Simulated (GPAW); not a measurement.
# 1T-SbSeI monolayer in an electric field

How does 1T-SbSeI monolayer screen a perpendicular field?

Program: GPAW 26.7.0. Level of theory: GPAW, PAW setups; layer in a repeated cell with vacuum, relaxation of atoms and in-plane cell, in the first sound run; inputs show where later runs differ. Results are calculated unless marked as measured.

This is a report of a sequence of runs, with most program output left out.

### Step 1. Starting point

The cell holds 3 atoms: 1 I, 1 Sb and 1 Se. Cell: a = 4.201 Å, b = 4.201 Å, c = 19.000 Å, α = 90.0°, β = 90.0°, γ = 120.0°. Vacuum lies along c.

### Step 2. Relaxing the atoms

Forces are removed first; all later runs use this geometry.

Input file run.py:

```python
import json
import numpy as np
from ase import Atoms
from ase.filters import FrechetCellFilter
from ase.optimize import BFGS
from gpaw import GPAW, PW

slab = Atoms(
    ['I', 'Sb', 'Se'],
    positions=[
        [2.10038, 1.21265, 8.00000],
        [0.00000, 0.00000, 9.72476],
        [-0.00000, 2.42530, 10.99952]],
    cell=[[4.20075, 0.0, 0.0], [-2.10038, 3.63796, 0.0], [0.0, 0.0, 18.9995]],
    pbc=[True, True, True])

slab.calc = GPAW(mode=PW(600), xc='PBE', kpts={'size': (9, 9, 1), 'gamma': True},
                 occupations={'name': 'fermi-dirac', 'width': 0.05}, nbands='160%',
                 convergence={'density': 1e-05}, maxiter=200,
                 symmetry={'tolerance': 1e-3}, txt='slab.txt')
result = {}
# The in-plane cell is free; stress needs a cell that repeats along all three vectors
path = []
opt = BFGS(FrechetCellFilter(slab, mask=[1, 1, 0, 0, 0, 1]), maxstep=0.2)
opt.attach(lambda: path.append((slab.get_potential_energy(), slab.positions.tolist(), slab.get_forces().tolist())))
result['relaxed'] = bool(opt.run(fmax=0.02, steps=45))
result['path'] = path
result['cell'] = slab.cell.tolist()
print('in-plane lattice', slab.cell.cellpar().round(4)[[0, 1, 5]])
energy = slab.get_potential_energy()
fermi = slab.calc.get_fermi_level()
v = slab.calc.get_electrostatic_potential().mean((0, 1)) - fermi
n = slab.calc.get_pseudo_density().mean((0, 1))
L = slab.cell[2, 2]
z = np.arange(len(v)) * L / len(v)
low, high = slab.positions[:, 2].min(), slab.positions[:, 2].max()
below, above = np.interp([low - 5.8, high + 5.8], z, v)
slopes = [np.interp(x, z, np.gradient(v, z)) for x in (low - 5.8, high + 5.8)]
eps = np.array([[slab.calc.get_eigenvalues(k, s) for k in range(len(slab.calc.get_ibz_k_points()))]
                for s in range(slab.calc.get_number_of_spins())]) - fermi
top, bottom = eps[eps < 0].max(), eps[eps > 0].min()
dipole = slab.get_dipole_moment()[2]
print(f'energy {energy:.4f} eV, Fermi level {fermi:.4f} eV, dipole {dipole:.5f} e A')
print(f'potential 5.8 A off the faces, from the Fermi level: lower {below:.4f} eV, upper {above:.4f} eV')
print(f'slope of the potential there: lower {slopes[0]:.5f}, upper {slopes[1]:.5f} eV/A')
print(f'nearest levels on the mesh: {top:.4f} and {bottom:.4f} eV')
print('magnetic moment', round(slab.get_magnetic_moment(), 3))
result.update(energy=energy, fermi=fermi, dipole=dipole, below=below, above=above, slopes=slopes, edges=[top, bottom],
              z=z.tolist(), v=v.tolist(), n=n.tolist(), positions=slab.positions.tolist(),
              forces=slab.get_forces(apply_constraint=False).tolist(), moments=slab.get_magnetic_moments().tolist())
json.dump(result, open('result.json', 'w'))
```

Command:

```console
$ OMP_NUM_THREADS=1 OPENBLAS_NUM_THREADS=1 python run.py
```

The job ended after 4.7 min (1 thread of AMD EPYC 9R14 (Zen 4), shared host; peak memory 0.51 GiB).

This step gave:

```
dipole along the normal                    : -0.004320 e·Å
levels nearest the Fermi level on the mesh : -0.6821, 0.5885 eV from the Fermi level
```

Table of electrostatic potential energy of an electron (without an applied field's), less the Fermi level, planar mean by z:

| z (Å) | electrostatic potential energy of an electron (without an applied field's), less the Fermi level, planar mean (eV) |
| --- | --- |
| 0 | 4.99 |
| 1 | 4.99 |
| 2 | 4.99 |
| 3 | 4.98 |
| 4 | 4.98 |
| 5 | 4.96 |
| 6 | 4.63 |
| 7 | -1.47 |
| 8 | -9.87 |
| 9 | -1.87 |
| 10 | -12.1 |
| 11 | -9.57 |
| 12 | 1.13 |
| 13 | 4.80 |
| 14 | 5.00 |
| 15 | 5.00 |
| 16 | 5.00 |
| 17 | 5.00 |
| 18 | 5.00 |

The pseudo valence density, planar mean oscillates, so the rows of the table below give means over windows of 1 Å about each position, cut where the curve ends. Its maxima inside the range that stand out by 2 % of the span (Å: e/Å³): 7.2: 0.257, 8.3: 0.274, 9.9: 1.05, 11.6: 0.251. Its minima: 7.7: 0.130, 8.8: 0.190, 11.3: 0.151.

Pseudo valence density, planar mean against z; means over each step:

```
z (Å)  pseudo valence density, planar mean (e/Å³)
    4                                      6.5e-5
    5                                     0.00129
    6                                      0.0246
    7                                       0.183
    8                                       0.211
    9                                       0.289
   10                                       0.724
   11                                       0.260
   12                                       0.154
   13                                      0.0143
   14                                      7.7e-4
   15                                      4.3e-5
```

The relaxation lowered the energy of the cell by 0.455 eV (energies extrapolated to zero smearing; the optimiser's log prints free energies). The largest force left on a free atom is 0.013 eV/Å.

### Step 3. The slab's potential

The work function is the vacuum plateau of the electrostatic potential less the Fermi level; a dipole layer lets the two faces have plateaus of their own.

This step: GPAW, PAW setups; slab in vacuum (GPAW 26.7.0).

The cell differs from the one that the last finished run ended in (c 19.000 → 19.575 Å).

Changes to run.py since step 2:

```diff
@@ -3,4 +3,2 @@
 from ase import Atoms
-from ase.filters import FrechetCellFilter
-from ase.optimize import BFGS
 from gpaw import GPAW, PW
@@ -10,21 +8,14 @@
     positions=[
-        [2.10038, 1.21265, 8.00000],
-        [0.00000, 0.00000, 9.72476],
-        [-0.00000, 2.42530, 10.99952]],
-    cell=[[4.20075, 0.0, 0.0], [-2.10038, 3.63796, 0.0], [0.0, 0.0, 18.9995]],
-    pbc=[True, True, True])
+        [2.08345, 1.20288, 8.00000],
+        [0.00000, -0.00000, 10.10730],
+        [-0.00000, 2.40576, 11.57521]],
+    cell=[[4.1669, -0.0, 0.0], [-2.08345, 3.60864, 0.0], [0.0, 0.0, 19.5752]],
+    pbc=[True, True, False])
 
-slab.calc = GPAW(mode=PW(600), xc='PBE', kpts={'size': (9, 9, 1), 'gamma': True},
+slab.calc = GPAW(mode=PW(400), xc='PBE', kpts={'size': (9, 9, 1), 'gamma': True},
                  occupations={'name': 'fermi-dirac', 'width': 0.05}, nbands='160%',
                  convergence={'density': 1e-05}, maxiter=200,
+                 poissonsolver={'dipolelayer': 'xy'},
                  symmetry={'tolerance': 1e-3}, txt='slab.txt')
 result = {}
-# The in-plane cell is free; stress needs a cell that repeats along all three vectors
-path = []
-opt = BFGS(FrechetCellFilter(slab, mask=[1, 1, 0, 0, 0, 1]), maxstep=0.2)
-opt.attach(lambda: path.append((slab.get_potential_energy(), slab.positions.tolist(), slab.get_forces().tolist())))
-result['relaxed'] = bool(opt.run(fmax=0.02, steps=45))
-result['path'] = path
-result['cell'] = slab.cell.tolist()
-print('in-plane lattice', slab.cell.cellpar().round(4)[[0, 1, 5]])
 energy = slab.get_potential_energy()
```

Elapsed: 14 s, on 1 thread; peak memory 0.22 GiB.

This step gave:

* dipole along the normal: -0.002998 e·Å
* levels nearest the Fermi level on the mesh: -0.6827, 0.5891 eV from the Fermi level
* upper work function: 5.014 eV
* lower work function: 4.975 eV
* upper ionisation energy: 5.696 eV

Electrostatic potential energy of an electron (without an applied field's), less the Fermi level, planar mean against z:

z (Å), electrostatic potential energy of an electron (without an applied field's), less the Fermi level, planar mean (eV) and a bar from the least value:
```
      0.0        5.0 ##############################
      0.5        5.0 ##############################
      1.0        5.0 ##############################
      1.5        5.0 ##############################
      2.0        5.0 ##############################
      2.5        5.0 ##############################
      3.0        5.0 ##############################
      3.5        5.0 ##############################
      4.0        5.0 ##############################
      4.5        5.0 ##############################
      5.0        5.0 ##############################
      5.5        4.9 ##############################
      6.0        4.8 ##############################
      6.5        4.4 #############################
      7.0        2.3 ##########################
      7.5       -5.1 ##############
      8.0      -14.0 
      8.5       -5.9 #############
      9.0       -0.5 #####################
      9.5       -4.2 ###############
     10.0      -13.1 #
     10.5       -9.1 ########
     11.0       -5.4 ##############
     11.5      -11.9 ###
     12.0       -4.1 ################
     12.5        2.7 ##########################
     13.0        4.5 #############################
     13.5        4.9 ##############################
     14.0        5.0 ##############################
     14.5        5.0 ##############################
     15.0        5.0 ##############################
     15.5        5.0 ##############################
     16.0        5.0 ##############################
     16.5        5.0 ##############################
     17.0        5.0 ##############################
     17.5        5.0 ##############################
     18.0        5.0 ##############################
     18.5        5.0 ##############################
     19.0        5.0 ##############################
```

Pseudo valence density, planar mean against z:

z (Å), pseudo valence density, planar mean (e/Å³) and a bar:
```
      4.5       0.00 
      5.0       0.00 
      5.5       0.00 
      6.0       0.01 
      6.5       0.03 #
      7.0       0.12 ####
      7.5       0.25 ########
      8.0       0.13 ####
      8.5       0.27 ########
      9.0       0.20 ######
      9.5       0.29 #########
     10.0       0.98 ##############################
     10.5       0.57 #################
     11.0       0.33 ##########
     11.5       0.19 ######
     12.0       0.24 #######
     12.5       0.10 ###
     13.0       0.03 #
     13.5       0.01 
     14.0       0.00 
     14.5       0.00 
     15.0       0.00
```

The layer is gapped, so the Fermi level lies somewhere inside the gap, set by smearing and numerics, and these work functions are no property of the material; the band edges below the vacuum level are. The potential is flat to 8.5e-5 eV/Å where it is read, so the vacuum is wide enough.

### Step 4. In a field

A uniform field along the normal polarises the slab; the atoms stay fixed, so this is the electronic response alone.

Changes to run.py since step 3:

```diff
@@ -4,2 +4,3 @@
 from gpaw import GPAW, PW
+from gpaw.external import ConstantElectricField
 
@@ -18,2 +19,3 @@
                  poissonsolver={'dipolelayer': 'xy'},
+                 external=ConstantElectricField(-0.2, [0, 0, 1]),
                  symmetry={'tolerance': 1e-3}, txt='slab.txt')
```

The job ended after 33 s (1 thread; peak memory 0.34 GiB).

This step gave:

- dipole along the normal: -0.09820 e·Å
- levels nearest the Fermi level on the mesh: -0.6892, 0.5962 eV from the Fermi level
- potential below the slab, the applied field's own ramp left out: 4.395 eV from the Fermi level
- potential above the slab, the applied field's own ramp left out: 5.577 eV from the Fermi level

The electrostatic potential energy of an electron (without an applied field's), less the Fermi level, planar mean by z:

| z (Å) | electrostatic potential energy of an electron (without an applied field's), less the Fermi level, planar mean (eV) |
| --- | --- |
| 0.0 | 4.99 |
| 0.5 | 4.39 |
| 1.0 | 4.40 |
| 1.5 | 4.39 |
| 2.0 | 4.40 |
| 2.5 | 4.39 |
| 3.0 | 4.39 |
| 3.5 | 4.39 |
| 4.0 | 4.39 |
| 4.5 | 4.39 |
| 5.0 | 4.39 |
| 5.5 | 4.37 |
| 6.0 | 4.27 |
| 6.5 | 3.82 |
| 7.0 | 1.81 |
| 7.5 | -5.53 |
| 8.0 | -14.4 |
| 8.5 | -6.15 |
| 9.0 | -0.611 |
| 9.5 | -4.30 |
| 10.0 | -13.1 |
| 10.5 | -8.99 |
| 11.0 | -5.12 |
| 11.5 | -11.6 |
| 12.0 | -3.66 |
| 12.5 | 3.18 |
| 13.0 | 5.01 |
| 13.5 | 5.44 |
| 14.0 | 5.54 |
| 14.5 | 5.57 |
| 15.0 | 5.57 |
| 15.5 | 5.58 |
| 16.0 | 5.58 |
| 16.5 | 5.58 |
| 17.0 | 5.58 |
| 17.5 | 5.58 |
| 18.0 | 5.58 |
| 18.5 | 5.58 |
| 19.0 | 5.58 |

The dipole is now -0.0982 e Å, against -0.0030 in the run without a field.

### Step 5. Field on

Changes to run.py since step 4:

```diff
@@ -19,3 +19,3 @@
                  poissonsolver={'dipolelayer': 'xy'},
-                 external=ConstantElectricField(-0.2, [0, 0, 1]),
+                 external=ConstantElectricField(-0.1, [0, 0, 1]),
                  symmetry={'tolerance': 1e-3}, txt='slab.txt')
```

It took 31 s on 1 thread; peak memory 0.34 GiB.

Numbers from this step:

```yaml
dipole_along_the_normal: -0.05069 e·Å
levels_nearest_the_fermi_level_on_the_mesh: -0.6860, 0.5927 eV from the Fermi level
potential_below_the_slab_the_applied_field_s_own_ramp_left_out: 4.684 eV from the Fermi level
potential_above_the_slab_the_applied_field_s_own_ramp_left_out: 5.294 eV from the Fermi level
```

Electrostatic potential energy of an electron (without an applied field's), less the Fermi level, planar mean against z:

```
z (Å)  electrostatic potential energy of an electron (without an applied field's), less the Fermi level, planar mean (eV)
  0.0                                                                                                                4.99
  0.5                                                                                                                4.68
  1.0                                                                                                                4.68
  1.5                                                                                                                4.68
  2.0                                                                                                                4.68
  2.5                                                                                                                4.68
  3.0                                                                                                                4.68
  3.5                                                                                                                4.68
  4.0                                                                                                                4.68
  4.5                                                                                                                4.68
  5.0                                                                                                                4.68
  5.5                                                                                                                4.66
  6.0                                                                                                                4.55
  6.5                                                                                                                4.09
  7.0                                                                                                                2.06
  7.5                                                                                                               -5.31
  8.0                                                                                                               -14.2
  8.5                                                                                                               -6.02
  9.0                                                                                                              -0.535
  9.5                                                                                                               -4.27
 10.0                                                                                                               -13.1
 10.5                                                                                                               -9.06
 11.0                                                                                                               -5.24
 11.5                                                                                                               -11.8
 12.0                                                                                                               -3.87
 12.5                                                                                                                2.93
 13.0                                                                                                                4.74
 13.5                                                                                                                5.16
 14.0                                                                                                                5.26
 14.5                                                                                                                5.29
 15.0                                                                                                                5.29
 15.5                                                                                                                5.29
 16.0                                                                                                                5.29
 16.5                                                                                                                5.29
 17.0                                                                                                                5.29
 17.5                                                                                                                5.29
 18.0                                                                                                                5.29
 18.5                                                                                                                5.29
 19.0                                                                                                                5.29
```

The dipole is now -0.0507 e Å, against -0.0030 in the run without a field.

### Step 6. Field on

Changes to run.py since step 5:

```diff
@@ -19,3 +19,3 @@
                  poissonsolver={'dipolelayer': 'xy'},
-                 external=ConstantElectricField(-0.1, [0, 0, 1]),
+                 external=ConstantElectricField(-0.05, [0, 0, 1]),
                  symmetry={'tolerance': 1e-3}, txt='slab.txt')
```

Elapsed: 31 s, on 1 thread; peak memory 0.34 GiB.

The electrostatic potential energy of an electron (without an applied field's), less the Fermi level, planar mean by z:

z (Å), electrostatic potential energy of an electron (without an applied field's), less the Fermi level, planar mean (eV) and a bar from the least value:
```
      0.0        5.0 ##############################
      0.5        4.8 #############################
      1.0        4.8 #############################
      1.5        4.8 #############################
      2.0        4.8 #############################
      2.5        4.8 #############################
      3.0        4.8 #############################
      3.5        4.8 #############################
      4.0        4.8 #############################
      4.5        4.8 #############################
      5.0        4.8 #############################
      5.5        4.8 #############################
      6.0        4.7 #############################
      6.5        4.2 #############################
      7.0        2.2 #########################
      7.5       -5.2 ##############
      8.0      -14.1 
      8.5       -6.0 #############
      9.0       -0.5 #####################
      9.5       -4.3 ###############
     10.0      -13.1 ##
     10.5       -9.1 ########
     11.0       -5.3 ##############
     11.5      -11.8 ####
     12.0       -4.0 ################
     12.5        2.8 ##########################
     13.0        4.6 #############################
     13.5        5.0 ##############################
     14.0        5.1 ##############################
     14.5        5.1 ##############################
     15.0        5.2 ##############################
     15.5        5.2 ##############################
     16.0        5.2 ##############################
     16.5        5.2 ##############################
     17.0        5.2 ##############################
     17.5        5.2 ##############################
     18.0        5.2 ##############################
     18.5        5.2 ##############################
     19.0        5.2 ##############################
```

(Part 1 of 2 ends here.)

[Logs are printed without paths, hosts, clocks, repeated set-up lines and the standing remarks that a program may print on its own settings, such as how far it seeks lower states.]

[Hosts, paths, dates, database ids (printed as entryN), source tags and the programs' standing remarks are cut or masked in the printed files.]
